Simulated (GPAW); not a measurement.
Some values are withheld and marked by numbers in brackets.

```cif
data_vs2
_symmetry_space_group_name_H-M 'P 1'
_symmetry_Int_Tables_number 1
_cell_length_a 3.1856
_cell_length_b 3.1856
_cell_length_c 20.9896
_cell_angle_alpha 90.000
_cell_angle_beta 90.000
_cell_angle_gamma 120.000
_cell_volume 184.47
loop_
_atom_site_label
_atom_site_type_symbol
_atom_site_fract_x
_atom_site_fract_y
_atom_site_fract_z
_atom_site_occupancy
S1 S 0.33333 0.66667 0.42878 1
V2 V 0.00000 0.00000 0.50000 1
S3 S 0.33333 0.66667 0.57122 1
_calc_subject 'Screening of a field by 2H-VS2 monolayer'
_calc_method 'GPAW, PAW setups; slab in vacuum (and 2 further levels or steps)'
_calc_program 'GPAW 26.7.0'
_calc_settings_of_one_run 'mode pw, cutoff 400 eV, PBE, k mesh (12, 12), fermi-dirac smearing, smearing width 0.05 eV, nbands 160, dipole on, probe 6.8 Å, vac 9 Å, collinear spin, starting moments 0 1 0 μB'
_calc_cost '9 runs, 35 min in all on 1 thread of Arm Neoverse V2, shared host (the runs of this entry)'
_calc_notes 'One magnetic start was tried; another order may lie lower. The layer’s cell and atoms come from the relaxation; spin-orbit coupling and temperature are left out.'
_calc_work_function_both_faces '5.95 eV'
_calc_dipole_along_the_normal '7.5e-5 e Å, near the numerical noise'
_calc_induced_dipole_per_field '[1]'
_calc_out_of_plane_polarisability_per_area_alpha_eps_0_a '5.06 Å'
```

Q: Give the missing entries.

[1] induced dipole per field (2H-VS2 monolayer): 0.246 e Å per V/Å. The field induces 0.246 e Å per V/Å, a polarisable thickness α/(ε0 A) of 5.06 Å beside 2.99 Å between the outermost nuclei. A perfect conductor would give the distance between its two image planes; a dielectric of thickness t gives t(1 - 1/ε).

[Logs are printed without paths, hosts, clocks, repeated set-up lines and the standing remarks that a program may print on its own settings, such as how far it seeks lower states.]

[Hosts, paths, dates, database ids (printed as entryN), source tags and the programs' standing remarks are cut or masked in the printed files.]
